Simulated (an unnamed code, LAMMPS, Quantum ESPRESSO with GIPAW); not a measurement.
# Si5B4Li4O18: which units give the 11B lines?

The model is a borosilicate glass of 31 atoms, Si5B4Li4O18, relaxed by DFT. Its 11B parameters were calculated by GIPAW (PBE, shifts against BF3·OEt2), field gradients by PAW.

Simulated spectrum: 11B fast MAS, 23.5 T (321.1 MHz), central transition to second order, lines broadened by 1.8 ppm; rigid lattice, with dipolar and J couplings and satellite transitions left out.

```csv
δ (ppm),intensity
22.0,0.00
21.1,0.00
20.2,0.00
19.3,0.01
18.4,0.01
17.5,0.01
16.5,0.02
15.6,0.05
14.7,0.20
13.8,0.59
12.9,0.95
12.5,1.00
12.0,0.91
11.1,0.52
10.2,0.19
9.3,0.05
8.4,0.02
7.5,0.01
6.5,0.01
5.6,0.01
4.7,0.01
3.8,0.01
2.9,0.01
2.0,0.01
1.1,0.01
0.2,0.03
-0.7,0.18
-1.6,0.50
-1.9,0.52
-2.5,0.34
-3.4,0.07
-4.4,0.02
-5.3,0.01
-6.2,0.00
-7.1,0.00
-8.0,0.00
-8.9,0.00
-9.7,0.00
```

Well-separated maxima, weaker and overlapping ones left out (ppm: height): 12.5: 1.00, -1.9: 0.52.

```csv
line,δ_iso (ppm),span on the shift scale (ppm),|C_Q| (MHz),η_Q
1,14.5,11.4,2.54,0.16
2,14.2,61.9,2.46,0.55
3,13.4,22.6,2.42,0.30
4,-1.8,10.4,0.36,0.98
```

Q: Sort the B atoms by their surroundings.

In the model: B[3]: lines 1, 2, 3; B[4]: line 4. The classes stand apart in shift or in quadrupolar coupling.

```csv
atom,surroundings,further,mean bond (Å),bridge angle (°),δ_iso (ppm)
B8,B[3],"next 1 B, 2 Si",1.375,134,14.5
B6,B[3],next 2 Si,1.379,137,14.2
B9,B[3],"next 1 B, 2 Si",1.382,136,13.4
B7,B[4],"next 2 B, 2 Si",1.488,136,-1.8
```

Higher coordination shields B: the mean shift drops by 16 ppm for each further neighbour, judged on single atoms in some classes. Planar BO3 has the far larger coupling (P_Q 2.5 against 0.4 MHz), which broadens its line and pulls it towards the narrow BO4 line, the more so the weaker the magnet. A cell this small, quenched at 20 K/ps, samples local units but gives no reliable shares of them. Strain and the lack of motion tend to raise the couplings of tetrahedral and modifier sites above measured ones. The k mesh (2×2×2, shifted) is coarse and was not converged for this cell. The reference line of 11B has a scatter of 0.19 ppm.

Measured cost of this study's runs, whether or not they are used above (PBE, Li4Si5B4O18, 31 atoms, k-mesh 2×2×2), on shared hosts:

| program | run | cutoff | hardware | wall time |
| --- | --- | --- | --- | --- |
| unnamed code | SCF and fields at the nuclei | 420 eV | 4 threads of Arm Neoverse V1 | 9.9 s |

Each time is that of one step. Some steps read the files of earlier runs, which need not all be listed here.

[Logs are printed without paths, hosts, clocks, repeated set-up lines and the standing remarks that a program may print on its own settings, such as how far it seeks lower states.]

[Hosts, paths, dates, database ids (printed as entryN), source tags and the programs' standing remarks are cut or masked in the printed files.]

[Where a shifted k mesh is named, it is that of the shielding runs; field gradients and relaxations by the unnamed code can have run on the unshifted mesh.]

[This study's Quantum ESPRESSO runs used a patched development version (8.0dev).]
